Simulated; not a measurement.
# SbI3 monolayer in a perpendicular field, part 2 of 3

Aim: how the SbI3 monolayer screens a field along its normal, and what the field does to its bands. A positive field points along +c.

Plane-wave DFT, PBE-D3(BJ), built-in PAW (set soft_1); PAW set soft_1.

So far, gap on the k-mesh (eV): step 2 (relaxation) 2.20.

**3. Single point, field 0**

A sawtooth potential applies the field, turning back in the middle of the vacuum. With the dipole correction the typed value is the field outside the slab. The induced dipole is small, so the SCF threshold is tight.

The cell differs from the one that the last finished run ended in (c 37.249 → 21.579 Å).

input.yaml

```yaml
crystal:
  lattice:
    - [7.4050188338, 0.0, 0.0]
    - [-3.7025094169, 6.4129344255, 0.0]
    - [0.0, 0.0, 21.5785005479]
  atoms:
    - { symbol: I, position: [0.6623416678, 0.0, 0.417081807] }
    - { symbol: I, position: [0.0, 0.6623416678, 0.417081807] }
    - { symbol: I, position: [0.3376583322, 0.3376583322, 0.417081807] }
    - { symbol: Sb, position: [0.3333333333, 0.6666666667, 0.5] }
    - { symbol: Sb, position: [0.6666666667, 0.3333333333, 0.5] }
    - { symbol: I, position: [0.3376583322, 0.0, 0.582918193] }
    - { symbol: I, position: [0.0, 0.3376583322, 0.582918193] }
    - { symbol: I, position: [0.6623416678, 0.6623416678, 0.582918193] }
kpoints:
  mp_grid: { grid: [12, 12, 1] }
  band_path:
    path: [[0, 0, 0], [0.5, 0, 0], [0.33333333, 0.33333333, 0], [0, 0, 0]]
    npoints: 16
hamiltonian:
  xc: pbe
  dispersion: d3bj
  pseudopotentials: { kind: paw, paw: { folder: soft_1 } }
scf:
  occupations: { method: fermi_dirac, width: 0.02585 }
  convergence: { dr2_threshold: 1.0e-10 }
efield:
  axis: 3
  dipole_correction: true
  ramp_position: 0.97
  ramp_width: 0.06
  amplitude: 0
output:
  dos: { projected: true, e_range: [-6, 5] }
  write_potential: true
  write_density: true
  volumetric_format: npy
  elf: true
```

The run is started by

```
$ dft run input.yaml --threads 4 --pin off --max-ram 6144MiB --backend cpu --events-out ev --progress --plain --runs-dir out
```

Numbers of over 12 decimals in the logs are rounded to 6 here.

The log of the run:

```text
[...]
Crystal: 8 atoms, lattice volume = 1024.718 Å³
Basis set: ecut = 420 eV, 20029 PW (Γ)
Bands: 80, of which v1, the nominal top of the filled ones, is band 66 counted from 1 (65 counted from 0)
Symmetry: 6 space group operations
k-points: 19 of 144 (time reversal used)
[...]
SCF iter   1: F=—  HF=-58052.576384 eV  |F-HF|=—  |Δ(HF+E_count)|=         —  Δρ=9.58e-3  dr2=2.82e0  ethr=2.28e-3  p=0.000 e·Å  D=5.56e-14 V/Å  ΔV_dip=-0.00 eV  dr2_dipole=8.71e-12  V_vac-E_F(+/−)=4.81/4.81 eV  ⟨swp⟩=1.3  Hψ=10242  notcnv=0
efield: sawtooth ramp at fractional position 0.9700 (set: `efield.ramp_position`, or a place that a band, a saddle search or an elastic batch's reference lends), width 0.0600; the density the first Hamiltonian is built on has a dipole p = 0.000 e·Å; the dipole correction subtracts the counter field D = 5.56e-14 V/Å, which shifts the + side's vacuum level by -0.00 eV against the − side's; the planar-averaged density in the ramp window peaks in size at 6.5e-6 e/Å³
[...]
SCF iter   2: F=—  HF=-58051.972425 eV  |F-HF|=—  |Δ(HF+E_count)|=   6.04e-1  Δρ=4.23e-3  dr2=3.77e-1  ethr=2.13e-3  p=-0.000 e·Å  D=-4.96e-7 V/Å  ΔV_dip=0.00 eV  dr2_dipole=3.29e-11  V_vac-E_F(+/−)=5.20/5.20 eV  ⟨swp⟩=5.2  Hψ=2679  notcnv=0  defer=9
[...]
SCF iter  12: F=-58051.905193 eV  HF=-58051.905193 eV  |F-HF|=3.64e-11  |Δ(HF+E_count)|=  1.75e-10  Δρ=3.19e-8  dr2=2.42e-11  ethr=1.00e-12  p=-0.000 e·Å  D=-2.08e-8 V/Å  ΔV_dip=0.00 eV  dr2_dipole=3.89e-13  V_vac-E_F(+/−)=4.95/4.95 eV  ⟨swp⟩=16.1  Hψ=6529  notcnv=0
SCF 1 converged in 12 iterations: F = -58051.905193 eV  dr2 = 2.42e-11
[...]
NSCF: frozen V_eff on 49 k-points
efield: sawtooth ramp at fractional position 0.9700 (kept from the solve that this one continues, or follows in the run), width 0.0600; the density the first Hamiltonian is built on has a dipole p = -0.000 e·Å; the dipole correction subtracts the counter field D = -2.08e-8 V/Å, which shifts the + side's vacuum level by +0.00 eV against the − side's; the planar-averaged density in the ramp window peaks in size at 6.4e-6 e/Å³
WARN: The output density's exchange-correlation potential varies sharply where the density is thin. Do not read a vacuum level from v_tot or v_xc, or from such a field of the output density. On a cell that repeats whose density bears no net charge and no dipole along the vacuum's axis use v_es (v_loc + v_h of the components); under efield.dipole_correction with no amplitude use v_es + v_field, which holds any externa [...]
SCF converged after 12 iterations
Free energy (F): -58051.905193 eV
[...]
Internal energy: -58051.905193 eV  (E = F + TS)
E sigma→0 (E₀):  -58051.905193 eV
Fermi energy:    -1.361490 eV
Dipole field:    D = 0.000000 V/Å  (p = 0.000002 e·Å, saw-weighted, corrected)
Work function:   Φ+ = 4.9455 eV   Φ− = 4.9455 eV
Levels:          The Fermi level and band energies are counted from a zero that moves with the ramp; work functions are not
[...]
--- Band table (eV; the first three rows and the last of 19) ---
  k-point 0: bands = [... 62 lower, -2.9404, -2.9404, -2.8250, -2.7838, -0.3044, -0.0650, -0.0650, 0.6301, ... 10 higher]
  k-point 1: bands = [... 62 lower, -2.9662, -2.9355, -2.7781, -2.6557, -0.2410, -0.0717, -0.0534, 0.6245, ... 10 higher]
  k-point 2: bands = [... 62 lower, -3.0253, -2.9644, -2.7099, -2.5316, -0.1547, -0.0624, 0.0366, 0.6041, ... 10 higher]
  k-point 18: bands = [... 62 lower, -2.9679, -2.9679, -2.8262, -2.8262, 0.0151, 0.0151, 0.3300, 0.3498, ... 10 higher]
```

Wall time 64 s (4 threads of Intel Xeon Platinum 8375C at 2.90GHz (Ice Lake), shared host); peak memory 3.8 GiB.

In the SCF lines HF is the Harris–Foulkes energy and dr2 the Hartree energy of the density residual, in eV; the loop may stop once dr2 is under the threshold and the program's other checks hold. Hψ counts applications of the Hamiltonian.

This step gave:

```yaml
gap_on_the_k_mesh: 2.188 eV
dipole_along_the_normal: 1.98e-6 e·Å
gap_along_the_path: 2.188 eV
smallest_direct_gap_along_the_path: 2.330 eV
ionisation_energy_upper_face: 6.077 eV
electron_affinity_upper_face: 3.888 eV
gap_the_smaller_of_path_and_mesh: 2.188 eV
```

Running mean over a fixed 2.7 Å (it still follows the layers) of the planar mean; the ramp of the sawtooth is left out. Table of electron's electrostatic potential energy less the Fermi level by z:

```
z (Å)  electron's electrostatic potential energy less the Fermi level (eV)
  3.0                                                                 4.95
  3.5                                                                 4.95
  4.0                                                                 4.95
  4.5                                                                 4.94
  5.0                                                                 4.94
  5.5                                                                 4.93
  6.0                                                                 4.90
  6.5                                                                 4.73
  7.0                                                                 3.96
  7.5                                                                 2.35
  8.0                                                                0.585
  8.5                                                               -0.988
  9.0                                                                -2.15
  9.5                                                                -3.23
 10.0                                                                -3.31
 10.5                                                                -2.85
 11.0                                                                -2.82
 11.5                                                                -3.25
 12.0                                                                -3.32
 12.5                                                                -2.34
 13.0                                                                -1.17
 13.5                                                                0.307
 14.0                                                                 2.07
 14.5                                                                 3.74
 15.0                                                                 4.67
 15.5                                                                 4.88
 16.0                                                                 4.93
 16.5                                                                 4.94
 17.0                                                                 4.94
 17.5                                                                 4.95
 18.0                                                                 4.95
 18.5                                                                 4.95
```

The density of states has structure finer than the step of the table below, so its rows give means over 0.2 eV, whole bins alone (the curve runs from -6 to 3.04 eV). Peaks (eV: height): -2.53: 45.6, -2.36: 44.8, -1.89: 30.6, -1.64: 33.4, -1.31: 31.8, 1.22: 35.7, 1.69: 37.6.

Density of states against energy, zero at the Fermi level of the run, which the smearing sets inside the gap; means over each step:

energy (eV), density of states (states/eV a cell) and a bar:
```
     -5.2        0.0 
     -5.0        1.5 ##
     -4.8        9.9 ###############
     -4.6        7.4 ###########
     -4.4        6.3 #########
     -4.2        4.1 ######
     -4.0       10.2 ###############
     -3.8        7.3 ###########
     -3.6        7.4 ###########
     -3.4        4.7 #######
     -3.2        0.1 
     -3.0        5.7 ########
     -2.8        6.3 #########
     -2.6       12.5 ###################
     -2.4       20.2 ##############################
     -2.2       14.2 #####################
     -2.0       16.1 ########################
     -1.8       12.5 ##################
     -1.6       12.9 ###################
     -1.4       12.8 ###################
     -1.2        8.9 #############
     -1.0        0.0 
     -0.8        0.0 
     -0.6        0.0 
     -0.4        0.0 
     -0.2        0.0 
      0.0        0.0 
      0.2        0.0 
      0.4        0.0 
      0.6        0.0 
      0.8        0.0 
      1.0        0.1 
      1.2       10.2 ###############
      1.4        8.8 #############
      1.6        9.3 ##############
      1.8       12.6 ###################
      2.0       14.5 ######################
      2.2        4.2 ######
      2.4        1.0 #
      2.6        0.0
```

Projected DOS per atom over height of the atomic layer and energy from the Fermi level. Layers: I3 Sb2 I3 from below.

Ten even steps from '0' (0.00 states/eV) to '9' (3.03 states/eV), each cell a mean:
```
000
000
292
282
171
000
000
000
000
000
414
606
808
808
303
111
232
242
252
121
000
000
```
Columns: height of the atomic layer (Å) from 9 to 12.6; rows upwards: energy from the Fermi level (eV) from -5.96 to 3.04.

Electronic bands along the path, in eV, zero at the Fermi level of the run, which the smearing sets inside the gap:

```
  point  band 63  band 64  band 65  band 66  band 67  band 68  band 69  band 70
      Γ    -1.58    -1.58    -1.46    -1.42     1.06     1.30     1.30     1.99
halfway    -1.74    -1.66    -1.31    -1.13     1.22     1.37     1.57     1.92
      M    -1.91    -1.64    -1.44    -1.17     1.22     1.54     1.81     1.83
halfway    -1.72    -1.63    -1.45    -1.31     1.31     1.48     1.72     1.74
      K    -1.61    -1.61    -1.46    -1.46     1.38     1.38     1.69     1.71
halfway    -1.84    -1.57    -1.30    -1.17     1.21     1.41     1.68     1.90
      Γ    -1.58    -1.58    -1.46    -1.42     1.06     1.30     1.30     1.99
```

ELF in the ca plane at fractional y = 0.333, with atoms of I and Sb within 0.2 Å of it. It is the smooth field of the valence electrons, not physical close to the nuclei.

Ten even steps from '0' (0.00) to '9' (0.80), each cell a mean:
```
00000000000000000000000015874335898631000000
00000000000000000000000013786457998521000000
00000000000000000000001234578889986310000000
00000000000000000000113445556788753100000000
00000000000000000000124444454333210000000000
00000000000000000000135311354100000000000000
00000000000000000000145211244100000000000000
00000000000000000001135311353100000000000000
00000000000000012344445544542100000000000000
00000000000000246888876544431100000000000000
00000000000001479997788632110000000000000000
00000000000012589964457741000000000000000000
00000000000013689853437851000000000000000000
00000000000012589853437861000000000000000000
00000000000002479964458841001111000000000000
00000000000001368987789620135665421000000000
00000000000000135788887311379998864200000000
00000000000000002345542102798778986310000000
00000000000000000001100015885346898521000000
00000000000000000000000016873444898631000000
```
Columns run along c (16.0 Å, from fractional 0.09 to 0.83 of the cell), rows up along a (7.4 Å). Atoms in or near the plane, at fractional coordinates: I at (0.42, 0.34), Sb at (0.50, 0.67), I at (0.58, 0.00).

Electrostatic potential energy in the ca plane at fractional y = 0.333, with atoms of I and Sb within 0.2 Å of it. With pseudopotentials it is smooth inside the atoms' cores, unlike the true potential.

Values in eV, 11 rows by 16 columns, each cell a mean:
```
  4   4   4   4   4   4   3   3   2  -3 -29 -26   1   4   4   4
  4   4   4   4   4   4   3   2  -2  -4 -11  -7   3   4   4   4
  4   4   4   4   4   4   3   0 -23 -28  -2   2   3   4   4   4
  4   4   4   4   4   4   3  -1 -33 -38  -5   3   3   4   4   4
  4   4   4   4   4   3   3  -1 -23 -29  -2   3   3   4   4   4
  4   4   4   4   4   3  -3 -12  -4  -4   1   3   4   4   4   4
  4   4   4   4   4   2 -21 -28  -9   2   3   3   4   4   4   4
  4   4   4   4   4   2 -24 -21 -11   2   3   3   3   4   4   4
  4   4   4   4   4   3  -9 -22  -1   2   1   2   3   4   4   4
  4   4   4   4   4   3   2   1   2   1 -18 -13   2   3   4   4
  4   4   4   4   4   4   3   3   3  -3 -25 -26   1   3   4   4
```
Columns run along c (16.0 Å, from fractional 0.09 to 0.83 of the cell; values clipped at the 3rd and 97th percentile), rows up along a (7.4 Å). Atoms in or near the plane, at fractional coordinates: I at (0.42, 0.34), Sb at (0.50, 0.67), I at (0.58, 0.00).

Valence density in the ca plane at fractional y = 0.333, with atoms of I and Sb within 0.2 Å of it. It is the smooth field of the valence electrons, not physical close to the nuclei.

Ten steps, logarithmic in the rise over the least value, from '0' (0 e/Å³) to '9' (12 e/Å³), each cell a mean:
```
00000000000000000000000001247997421000000000
00000000000000000000000001235775310000000000
00000000000000000000000111223333210000000000
00000000000000000000011233222221100000000000
00000000000000000000012466422110000000000000
00000000000000000000113799732100000000000000
00000000000000000000124799842100000000000000
00000000000000000000113688631100000000000000
00000000000000000001122455421000000000000000
00000000000000000112222222211000000000000000
00000000000000001234433211100000000000000000
00000000000000001357863210000000000000000000
00000000000000012479984210000000000000000000
00000000000000012479984210000000000000000000
00000000000000001357863210000000000000000000
00000000000000001234432100001111000000000000
00000000000000000122221100112222100000000000
00000000000000000001110001124553210000000000
00000000000000000000000001236886320000000000
00000000000000000000000001248998421000000000
```
Columns run along c (16.0 Å, from fractional 0.09 to 0.83 of the cell), rows up along a (7.4 Å). Atoms in or near the plane, at fractional coordinates: I at (0.42, 0.34), Sb at (0.50, 0.67), I at (0.58, 0.00).

The gap is 2.19 eV, with the valence edge 6.08 eV and the conduction edge 3.89 eV under the upper vacuum level. Spin-orbit coupling, left out in this run, matters for the bands of elements this heavy.

**4. Atoms held, field 0.1 V/Å**

input.yaml: that of step 3 with these lines changed.

```diff
@@ -29,7 +29,6 @@
   dipole_correction: true
-  ramp_position: 0.97
-  ramp_width: 0.06
-  amplitude: 0
+  ramp_position: 0.9305
+  ramp_width: 0.139
+  amplitude: 0.1
 output:
-  dos: { projected: true, e_range: [-6, 5] }
   write_potential: true
@@ -37,2 +36 @@
   volumetric_format: npy
-  elf: true
```

The log of the run:

```text
[...]
Crystal: 8 atoms, lattice volume = 1024.718 Å³
Basis set: ecut = 420 eV, 20029 PW (Γ)
Bands: 80, of which v1, the nominal top of the filled ones, is band 66 counted from 1 (65 counted from 0)
Symmetry: 6 space group operations
k-points: 19 of 144 (time reversal used)
[...]
k-point 0: bands = [... 62 lower, -2.9373, -2.9373, -2.8254, -2.7842, -0.3049, -0.0654, -0.0654, 0.6296, ... 10 higher]
  k-point 1: bands = [... 62 lower, -2.9667, -2.9347, -2.7784, -2.6561, -0.2415, -0.0721, -0.0539, 0.6239, ... 10 higher]
  k-point 2: bands = [... 62 lower, -3.0261, -2.9642, -2.7102, -2.5320, -0.1553, -0.0629, 0.0362, 0.6036, ... 10 higher]
  k-point 18: bands = [... 62 lower, -2.9684, -2.9684, -2.8263, -2.8263, 0.0146, 0.0146, 0.3293, 0.3493, ... 10 higher]
[key lines of the parts left out:]
SCF converged after 13 iterations
Free energy (F): -58051.912708 eV
Fermi energy:    -1.361952 eV
Dipole field:    D = 0.026541 V/Å  (p = 0.150300 e·Å, saw-weighted, corrected)
```

Run time: 64 s. Hardware: 4 threads; peak memory 3.2 GiB; 4.2 min of CPU time.

The dipole is 0.150 e·Å, and the gap 2.188 eV.

(Continued in part 3 of 3.)

[Logs are printed without paths, hosts, clocks, repeated set-up lines and the standing remarks that a program may print on its own settings, such as how far it seeks lower states.]

[Hosts, paths, dates, database ids (printed as entryN), source tags and the programs' standing remarks are cut or masked in the printed files.]

[Maps of the electrostatic potential energy from the program leave out the sawtooth potential of an applied field or a dipole correction, so their vacuum need not be flat; planar profiles and work functions include it.]

[The density of states shown here was stored with 400 of the rows of the run's finer table, so its peaks can read low, often by over a quarter, or be missed, and its means over a window can be off by a tenth or more.]
